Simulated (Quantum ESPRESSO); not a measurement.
# SiC (Moissanite 3C): Raman and infrared activity, part 2 of 3

Which lines does SiC (Moissanite 3C) show in Raman and infrared spectra?

Quantum ESPRESSO 8.0 development, patched; DFT LDA, scalar-relativistic, plane waves, PseudoDojo norm-conserving pseudopotentials.

So far. Step 2 (A probe with smearing): A gap of 1.3 eV opens on this mesh, so the crystal is taken as an insulator; the start stands at -5.0 GPa. Step 4 (Ground state): The cell stands at -0.070 GPa, close enough for phonons. The relaxed cell has a = 4.326 Å (conventional setting).

**5. Linear response at Γ**

At q = 0 one unit cell holds all displacements; symmetry groups them into irreducible representations that are solved one by one. The response to a field gives ε∞ and the Born charges, which polar modes need. Third-order response adds the Raman tensors.

File ph.in:

```
phonons
&inputph
   prefix = 'x'
   outdir = './tmp'
   fildyn = 'g.dyn'
   tr2_ph = 1.0d-18
   epsil = .true.
   lraman = .true.
   elop = .true.
/
0.000000000000 0.000000000000 0.000000000000
```

Launch:

```bash
$ OMP_NUM_THREADS=1 mpirun -n 4 ph.x -nk 4 -in ph.in > ph.out
```

What it wrote:

```text
[banners, grids, parts of the stress and lines that vanish by symmetry left out]
[banner, memory and clock lines left out]
Program PHONON v.8.0dev

     Dynamical matrices for q-points given in input
     (   1q-points):
       N         xq(1)         xq(2)         xq(3)
       1   0.000000000   0.000000000   0.000000000

     ./tmp/x.save/

     IMPORTANT: XC functional enforced from input :
     Exchange-correlation= PW
                           (   1   4   0   0   0   0   0)
     Any further DFT definition will be discarded
     Please, verify this is what you really want

     G-vector sticks info

     Reading collected, re-writing distributed wavefunctions in ./tmp/

     Number and degeneracy of irreps per q-point
       N         xq(1)         xq(2)         xq(3)   N irreps
       1   0.000000000   0.000000000   0.000000000       2
        3   3

     Calculation of q =    0.0000000   0.0000000   0.0000000

     phonons

     bravais-lattice index     =            2
     lattice parameter (alat)  =       8.1742  a.u.
     unit-cell volume          =     136.5437 (a.u.)^3
     number of atoms/cell      =            2
     number of atomic types    =            2
     kinetic-energy cut-off    =      82.0000  Ry
     charge density cut-off    =     328.0000  Ry
     convergence threshold     =      1.0E-18
     beta                      =       0.7000
     number of iterations used =            4
     Exchange-correlation= PW
                           (   1   4   0   0   0   0   0)

     celldm(1)=    8.17417  celldm(2)=    0.00000  celldm(3)=    0.00000
     celldm(4)=    0.00000  celldm(5)=    0.00000  celldm(6)=    0.00000

     crystal axes: (cart. coord. in units of alat)
               a(1) = ( -0.5000  0.0000  0.5000 )
               a(2) = (  0.0000  0.5000  0.5000 )
               a(3) = ( -0.5000  0.5000  0.0000 )

     reciprocal axes: (cart. coord. in units 2 pi/alat)
               b(1) = ( -1.0000 -1.0000  1.0000 )
               b(2) = (  1.0000  1.0000  1.0000 )
               b(3) = ( -1.0000  1.0000 -1.0000 )

     Atoms inside the unit cell:

     Cartesian axes

     site n.  atom      mass           positions (alat units)
        1  Si     28.0850   tau(    1) = (    0.00000    0.00000    0.00000  )
        2  C      12.0110   tau(    2) = (   -0.25000    0.25000    0.25000  )

     Computing dynamical matrix for
                    q = (   0.0000000   0.0000000   0.0000000 )

     25 Sym.Ops. (with q -> -q+G )

     G cutoff =  555.1392  (  13731 G-vectors)     FFT grid: ( 36, 36, 36)
     number of k points=    72
                       cart. coord. in units 2pi/alat
        k(    1) = (   0.0000000   0.0000000   0.0000000), wk =   0.0011574
        k(    2) = (  -0.0833333   0.0833333  -0.0833333), wk =   0.0092593
        k(    3) = (  -0.1666667   0.1666667  -0.1666667), wk =   0.0092593
        [... further k-points left out ...]

     PseudoPot. # 1 for Si read from file:
     ./pseudo/Si.upf
     Pseudo is Norm-conserving + core correction, Zval =  4.0

     PseudoPot. # 2 for C  read from file:
     ./pseudo/C.upf
     Pseudo is Norm-conserving + core correction, Zval =  4.0

     Mode symmetry, T_d (-43m)  point group:

     Electric field:
     Dielectric constant
     Born effective charges as d Force / d E
     Raman tensor
     Electro-optic tensor

     Atomic displacements:
     There are    2 irreducible representations

     Representation     1      3 modes -  To be done

     Representation     2      3 modes -  To be done

     Alpha used in Ewald sum =   2.8000

     Electric Fields Calculation

     The passes end when |ddv_scf|^2 is under  1.2E-19 (on this mesh; tr2_ph alone asks  1.0E-18)

      iter #   1   av.it.:   6.5
      thresh= 1.000E-02 alpha_mix =  0.700 |ddv_scf|^2 =  3.851E-08

      [... iterations left out ...]
      iter #   7   av.it.:  11.7
      thresh= 5.552E-10 alpha_mix =  0.700 |ddv_scf|^2 =  8.121E-21

     End of electric fields calculation

          Dielectric constant in cartesian axis

          (       6.879153846       0.000000000       0.000000000 )
          (      -0.000000000       6.879153846      -0.000000000 )
          (       0.000000000      -0.000000000       6.879153846 )

          Effective charges (d Force / dE) in cartesian axis without acoustic sum rule applied (asr)

           atom    1  Si    Mean Z*:        2.72190
      Ex  (        2.72190        0.00000        0.00000 )
      Ey  (        0.00000        2.72190       -0.00000 )
      Ez  (        0.00000       -0.00000        2.72190 )
           atom    2  C     Mean Z*:       -2.72344
      Ex  (       -2.72344       -0.00000       -0.00000 )
      Ey  (       -0.00000       -2.72344        0.00000 )
      Ez  (        0.00000        0.00000       -2.72344 )

          Effective charges Sum: Mean:       -0.00153
             -0.00153       -0.00000        0.00000
             -0.00000       -0.00153       -0.00000
             -0.00000       -0.00000       -0.00153

          Effective charges (d Force / dE) in cartesian axis with asr applied:
           atom    1  Si    Mean Z*:        2.72267
      E*x (        2.72267        0.00000        0.00000 )
      E*y (        0.00000        2.72267       -0.00000 )
      E*z (       -0.00000       -0.00000        2.72267 )
           atom    2  C     Mean Z*:       -2.72267
      E*x (       -2.72267       -0.00000       -0.00000 )
      E*y (       -0.00000       -2.72267        0.00000 )
      E*z (        0.00000        0.00000       -2.72267 )

     Calling punch_plot_e
     Writing on file  drho

     Computing Pc [DH,Drho] |psi>

     Derivative coefficient:  0.001000    Threshold: 1.00E-12
     Message from routine dhdrhopsi:
     some bands at k + dk did not converge to eth_ns: the Raman tensors may be inaccurate, compare with a run at another eth_ns or dek
     Non-scf  u_k: avg # of iterations = 17.6
     Non-scf Du_k: avg # of iterations = 24.7

          Dielectric constant from finite-differences

          (       6.879079106       0.000000000      -0.000000000 )
          (      -0.000000000       6.879079106       0.000000000 )
          (       0.000000000       0.000000000       6.879079106 )

              Electro-optic tensor is defined as
            the derivative of the dielectric tensor
              with respect to one electric field
                 units are Rydberg a.u.

            to obtain the static chi^2 multiply by 1/2

            to convert to pm/Volt multiply per 2.7502

          Electro-optic tensor in cartesian axis:

          (       0.000000000       0.000000000      -0.000000000 )
          (       0.000000000      -0.000000000     -16.439810530 )
          (      -0.000000000     -16.439810530      -0.000000000 )

          (      -0.000000000      -0.000000000     -16.439810530 )
          (      -0.000000000      -0.000000000       0.000000000 )
          (     -16.439810530       0.000000000       0.000000000 )

          (      -0.000000000     -16.439810530      -0.000000000 )
          (     -16.439810530       0.000000000       0.000000000 )
          (      -0.000000000       0.000000000      -0.000000000 )

          Electro-optic tensor: contribution #   1

          (      -0.000000000       0.000000000       0.000000000 )
          (      -0.000000000       0.000000000     -16.391167230 )
          (       0.000000000     -16.391167230       0.000000000 )

          (      -0.000000000       0.000000000     -16.391167230 )
          (       0.000000000      -0.000000000       0.000000000 )
          (     -16.391167230       0.000000000      -0.000000000 )

          (      -0.000000000     -16.391167230       0.000000000 )
          (     -16.391167230       0.000000000      -0.000000000 )
          (       0.000000000      -0.000000000       0.000000000 )

          Electro-optic tensor: contribution #   2

          (       0.000000000      -0.000000000       0.000000000 )
          (      -0.000000000      -0.000000000      -0.048643299 )
          (       0.000000000      -0.048643299      -0.000000000 )

          (       0.000000000      -0.000000000      -0.048643299 )
          (      -0.000000000       0.000000000      -0.000000000 )
          (      -0.048643299       0.000000000      -0.000000000 )

          (      -0.000000000      -0.048643299      -0.000000000 )
          (      -0.048643299      -0.000000000       0.000000000 )
          (      -0.000000000       0.000000000      -0.000000000 )

     Computing Second order response

      iter #   1   av.it.:   9.2
      thresh= 1.000E-02 alpha_mix =  0.700 |ddv_scf|^2 =  1.949E-07

      [... iterations left out ...]
      iter #  10   av.it.:  12.5
      thresh= 5.504E-11 alpha_mix =  0.700 |ddv_scf|^2 =  7.848E-21

          Raman tensor (au^-1) in cartesian axis

           atom      1
          (      -0.000000000      -0.000000000      -0.000000000 )
          (      -0.000000000      -0.000000000       0.645852965 )
          (       0.000000000       0.645852965      -0.000000000 )

          (      -0.000000000       0.000000000       0.645852965 )
          (      -0.000000000       0.000000000      -0.000000000 )
          (       0.645852965       0.000000000       0.000000000 )

          (       0.000000000       0.645852965       0.000000000 )
          (       0.645852965      -0.000000000       0.000000000 )
          (       0.000000000       0.000000000      -0.000000000 )

           atom      2
          (      -0.000000000      -0.000000000      -0.000000000 )
          (      -0.000000000      -0.000000000      -0.645647233 )
          (      -0.000000000      -0.645647233      -0.000000000 )

          (      -0.000000000      -0.000000000      -0.645647233 )
          (      -0.000000000      -0.000000000       0.000000000 )
          (      -0.645647233      -0.000000000       0.000000000 )

          (      -0.000000000      -0.645647233      -0.000000000 )
          (      -0.645647233      -0.000000000       0.000000000 )
          (      -0.000000000       0.000000000      -0.000000000 )

     Raman tensor (A^2)

     atom #    1    pol.  1
     -0.749519030574E-15     -0.770632242703E-15     -0.242801939482E-15
     -0.179462303095E-15     -0.158349090966E-15      0.196515912138E+01
      0.179462303095E-15      0.196515912138E+01     -0.158349090966E-15
     atom #    1    pol.  2
     -0.517273697157E-15      0.179462303095E-15      0.196515912138E+01
     -0.327254787997E-15      0.327254787997E-15     -0.665066182059E-15
[...]
atom #    1    pol.  3
[...]
atom #    2    pol.  1
[...]
atom #    2    pol.  2
[...]
atom #    2    pol.  3
[...]
-0.362443474879E-15      0.362443474879E-15     -0.362443474879E-15

     Representation #   1 modes #   1   2   3

     Self-consistent Calculation

     The passes end when |ddv_scf|^2 is under  1.2E-19 (on this mesh; tr2_ph alone asks  1.0E-18)

      iter #   1   av.it.:   7.4
      thresh= 1.000E-02 alpha_mix =  0.700 |ddv_scf|^2 =  2.144E-07

      [... iterations left out ...]
      iter #   8   av.it.:  11.6
      thresh= 4.402E-11 alpha_mix =  0.700 |ddv_scf|^2 =  5.349E-21

     End of self-consistent calculation

     Convergence has been achieved

     Representation #   2 modes #   4   5   6

     Self-consistent Calculation

     The passes end when |ddv_scf|^2 is under  1.2E-19 (on this mesh; tr2_ph alone asks  1.0E-18)

      iter #   1   av.it.:   5.9
      thresh= 1.000E-02 alpha_mix =  0.700 |ddv_scf|^2 =  6.226E-09

      [... iterations left out ...]
      iter #   8   av.it.:  11.3
      thresh= 4.044E-11 alpha_mix =  0.700 |ddv_scf|^2 =  1.809E-21

     End of self-consistent calculation

     Convergence has been achieved

     Number of q in the star =    1
     List of q in the star:
          1   0.000000000   0.000000000   0.000000000

          Dielectric constant in cartesian axis

          (       6.879153846       0.000000000       0.000000000 )
          (      -0.000000000       6.879153846      -0.000000000 )
          (       0.000000000      -0.000000000       6.879153846 )

          Effective charges (d Force / dE) in cartesian axis without acoustic sum rule applied (asr)

           atom    1  Si    Mean Z*:        2.72190
      Ex  (        2.72190        0.00000        0.00000 )
      Ey  (        0.00000        2.72190       -0.00000 )
      Ez  (        0.00000       -0.00000        2.72190 )
           atom    2  C     Mean Z*:       -2.72344
      Ex  (       -2.72344       -0.00000       -0.00000 )
      Ey  (       -0.00000       -2.72344        0.00000 )
      Ez  (        0.00000        0.00000       -2.72344 )

          Effective charges Sum: Mean:       -0.00153
             -0.00153       -0.00000        0.00000
             -0.00000       -0.00153       -0.00000
             -0.00000       -0.00000       -0.00153

          Effective charges (d Force / dE) in cartesian axis with asr applied:
           atom    1  Si    Mean Z*:        2.72267
      E*x (        2.72267        0.00000        0.00000 )
      E*y (        0.00000        2.72267       -0.00000 )
      E*z (       -0.00000       -0.00000        2.72267 )
           atom    2  C     Mean Z*:       -2.72267
      E*x (       -2.72267       -0.00000       -0.00000 )
      E*y (       -0.00000       -2.72267        0.00000 )
      E*z (        0.00000        0.00000       -2.72267 )

     Diagonalizing the dynamical matrix

     q = (    0.000000000   0.000000000   0.000000000 )

 **************************************************************************
     freq (    1) =       0.021419 [THz] =       0.714477 [cm-1]
     freq (    2) =       0.021419 [THz] =       0.714477 [cm-1]
     freq (    3) =       0.021419 [THz] =       0.714477 [cm-1]
     freq (    4) =      23.926763 [THz] =     798.110913 [cm-1]
     freq (    5) =      23.926763 [THz] =     798.110913 [cm-1]
     freq (    6) =      23.926763 [THz] =     798.110913 [cm-1]
 **************************************************************************

     Mode symmetry, T_d (-43m)  point group:

     freq (   1-   3) =          0.7  [cm-1]   --> T_2  G_15 P_4   I+R
     freq (   4-   6) =        798.1  [cm-1]   --> T_2  G_15 P_4   I+R
```

Wall time 2.9 min (4 MPI ranks of Intel Xeon at 2.70GHz, shared host).

Numbers from this step:

| Quantity | Value |
| --- | --- |
| miss of the charge sum rule | 0.001540 e |
| largest acoustic frequency at the zone centre before the sum rule | 0.71 cm⁻¹ |
| highest optical zone-centre mode (no LO-TO term) | 798.1 cm⁻¹ |
| lowest optical zone-centre mode | 798.1 cm⁻¹ |
| mean high-frequency dielectric constant | 6.879 |
| largest Born charge in size (third of the trace) | 2.723 e |

Born charge (rows field, columns displacement), before the sum rule (e), principal values of the symmetric part by kind of site:

```
atom  atoms with these values    low  middle   high   mean
 Si1                        1   2.72    2.72   2.72   2.72
  C2                        1  -2.72   -2.72  -2.72  -2.72
```

In full for C2:

```
-2.72  0.00  0.00
 0.00 -2.72  0.00
 0.00  0.00 -2.72
```

High-frequency dielectric tensor:

```
6.88 0.00 0.00
0.00 6.88 0.00
0.00 0.00 6.88
```

The acoustic modes at Γ come out as far as 0.7 cm⁻¹ from zero, where they should vanish, a small numerical error; the Born charges miss their sum rule by 0.0015 e, which is good.

**6. Zone-centre analysis**

A rigid shift of the crystal must cost nothing, but grids and finite bases break this; the acoustic sum rule is imposed before the matrix is diagonalised again. With Born charges the intensities follow, and the static dielectric tensor.

File dynmat.in:

```
&input
   fildyn = 'g.dyn'
   asr = 'simple'
   fileig = 'dynmat.eig'
   lperm = .true.
/
```

Launch:

```bash
$ dynmat.x -in dynmat.in > dynmat.out
```

What it wrote:

```text
[banner, memory and clock lines left out]
Program DYNMAT v.8.0dev

     Reading Dynamical Matrix from file g.dyn
     ...Force constants read
     ...epsilon and Z* read
     ...Raman cross sections read
     A direction for q was not specified:TO-LO splitting will be absent

     Polarizability (A^3 units)
     multiply by 0.337870 for Clausius-Mossotti correction (not under assume_isolated = 'mt')
         9.466295   -0.000000    0.000000
         0.000000    9.466295   -0.000000
         0.000000   -0.000000    9.466295

     IR activities are in (D/A)^2/amu units
     Raman activities are in A^4/amu units
     multiply Raman by 0.013032 for Clausius-Mossotti correction (not under assume_isolated = 'mt')

# mode   [cm-1]    [THz]      IR          Raman   depol.fact
    1      0.00    0.0000    0.0000         0.0000    0.7500
    2      0.00    0.0000    0.0000         0.0000    0.7500
    3      0.00    0.0000    0.0000         0.0000    0.7500
    4    798.11   23.9267   20.3285         9.6354    0.7500
    5    798.11   23.9267   20.3285         9.6354    0.7500
    6    798.11   23.9267   20.3285         9.6354    0.7500

Electronic dielectric permittivity tensor (relative, adimensional)
         6.879154   -0.000000    0.000000
         0.000000    6.879154   -0.000000
         0.000000   -0.000000    6.879154

 ... with zone-center polar mode contributions
        10.243171    0.000000    0.000000
         0.000000   10.243171    0.000000
         0.000000    0.000000   10.243171
```

Elapsed: 0.71 s, on 1 thread.

Read from the output:

* mean static dielectric constant: 10.24

Unit eigenvectors of the mass-weighted matrix after the sum rule; no LO-TO term. Modes at Γ, with each element's share of the kinetic energy:

```
mode  frequency (cm⁻¹)  symmetry  Si %  C %
   1               0.0  acoustic    70   30
   2               0.0  acoustic    70   30
   3               0.0  acoustic    70   30
   4             798.1        T2    30   70
   5             798.1        T2    30   70
   6             798.1        T2    30   70
```

Displacements in mode 5 (798.1 cm⁻¹), the largest set to 1:
```
Si1  0.00  0.00 -0.43
C2   0.00  0.00  1.00
```

Degenerate modes summed, no LO-TO term. Lines of the infrared spectrum (strongest = 100):

```
position (cm⁻¹)  lines merged  label  IR intensity, relative
            798             3     T2                     100
```

Degenerate modes summed. Lines of the Raman spectrum (strongest = 100):

```
position (cm⁻¹)  lines merged  label  Raman activity, relative
            798             3     T2                       100
```

Static dielectric tensor (ions relaxed, fixed cell):

```
10.24  0.00  0.00
 0.00 10.24  0.00
 0.00  0.00 10.24
```

The rule moves no optical mode by more than 0.1 cm⁻¹.

**7. Sum rules set otherwise: a sum rule for molecules or wires on a crystal**

This rule also removes rotations, which suits molecules and not a crystal; it is tried to see the harm.

File dynmat.in:

```
&input
   fildyn = 'g.dyn'
   asr = 'zero-dim'
   fileig = 'dynmat.eig'
   lperm = .true.
/
```

Launch:

```bash
$ dynmat.x -in dynmat.in > dynmat.out
```

What it wrote:

```text
[banner, memory and clock lines left out]
Program DYNMAT v.8.0dev

     Reading Dynamical Matrix from file g.dyn
     ...Force constants read
     ...epsilon and Z* read
     ...Raman cross sections read
     Warning: this looks like a crystal, not a molecule in a box: use asr = 'crystal'
     Acoustic Sum Rule: || Z*(ASR) - Z*(orig)|| =    1.879823E-03
     Acoustic Sum Rule: ||dyn(ASR) - dyn(orig)||=    1.147215E+00
     Message from routine dynmat:
     WARNING: the charges keep any dipole. Ignore the strengths of the modes set to zero; with q typed a rigid rotation may get a frequency
     A direction for q was not specified:TO-LO splitting will be absent

     Polarizability (A^3 units)
     multiply by 0.337870 for Clausius-Mossotti correction (not under assume_isolated = 'mt')
         9.466295   -0.000000    0.000000
         0.000000    9.466295   -0.000000
         0.000000   -0.000000    9.466295

     IR activities are in (D/A)^2/amu units
     Raman activities are in A^4/amu units
     multiply Raman by 0.013032 for Clausius-Mossotti correction (not under assume_isolated = 'mt')

# mode   [cm-1]    [THz]      IR          Raman   depol.fact
    1     -0.00   -0.0000    3.1424         1.4904    0.7500
    2     -0.00   -0.0000    2.5954         1.2310    0.7500
    3     -0.00   -0.0000    0.3692         0.1749    0.7500
    4      0.00    0.0000   17.7047         8.3910    0.7500
    5      0.00    0.0000   16.8452         7.9834    0.7500
    6    798.11   23.9267   20.3285         9.6354    0.7500

Electronic dielectric permittivity tensor (relative, adimensional)
         6.879154   -0.000000    0.000000
         0.000000    6.879154   -0.000000
         0.000000   -0.000000    6.879154

 ... with zone-center polar mode contributions
         8.000492   -1.121338   -1.121338
        -1.121338    8.000492    1.121338
        -1.121338    1.121338    8.000492
```

It took 0.63 s on 1 thread.

The program raised no error, yet the settings are not those of a careful run.

The fault: a sum rule for molecules or wires on a crystal; 2 optical modes are projected out to zero frequency, as if they were rotations, and the static dielectric tensor is spoilt.

For a crystal the rule has to be 'simple' or 'crystal'.

Zone-centre frequencies as printed; negative means imaginary. Modes:

```
mode  frequency (cm⁻¹)
   1                 0
   2                 0
   3                 0
   4                 0
   5                 0
   6             798.1
```

(Continued in part 3 of 3.)

[Host names and launcher messages were left out of these logs when they were recorded.]

[Logs are printed without paths, hosts, clocks, repeated set-up lines and the standing remarks that a program may print on its own settings, such as how far it seeks lower states.]

[Hosts, paths, dates, database ids (printed as entryN), source tags and the programs' standing remarks are cut or masked in the printed files.]
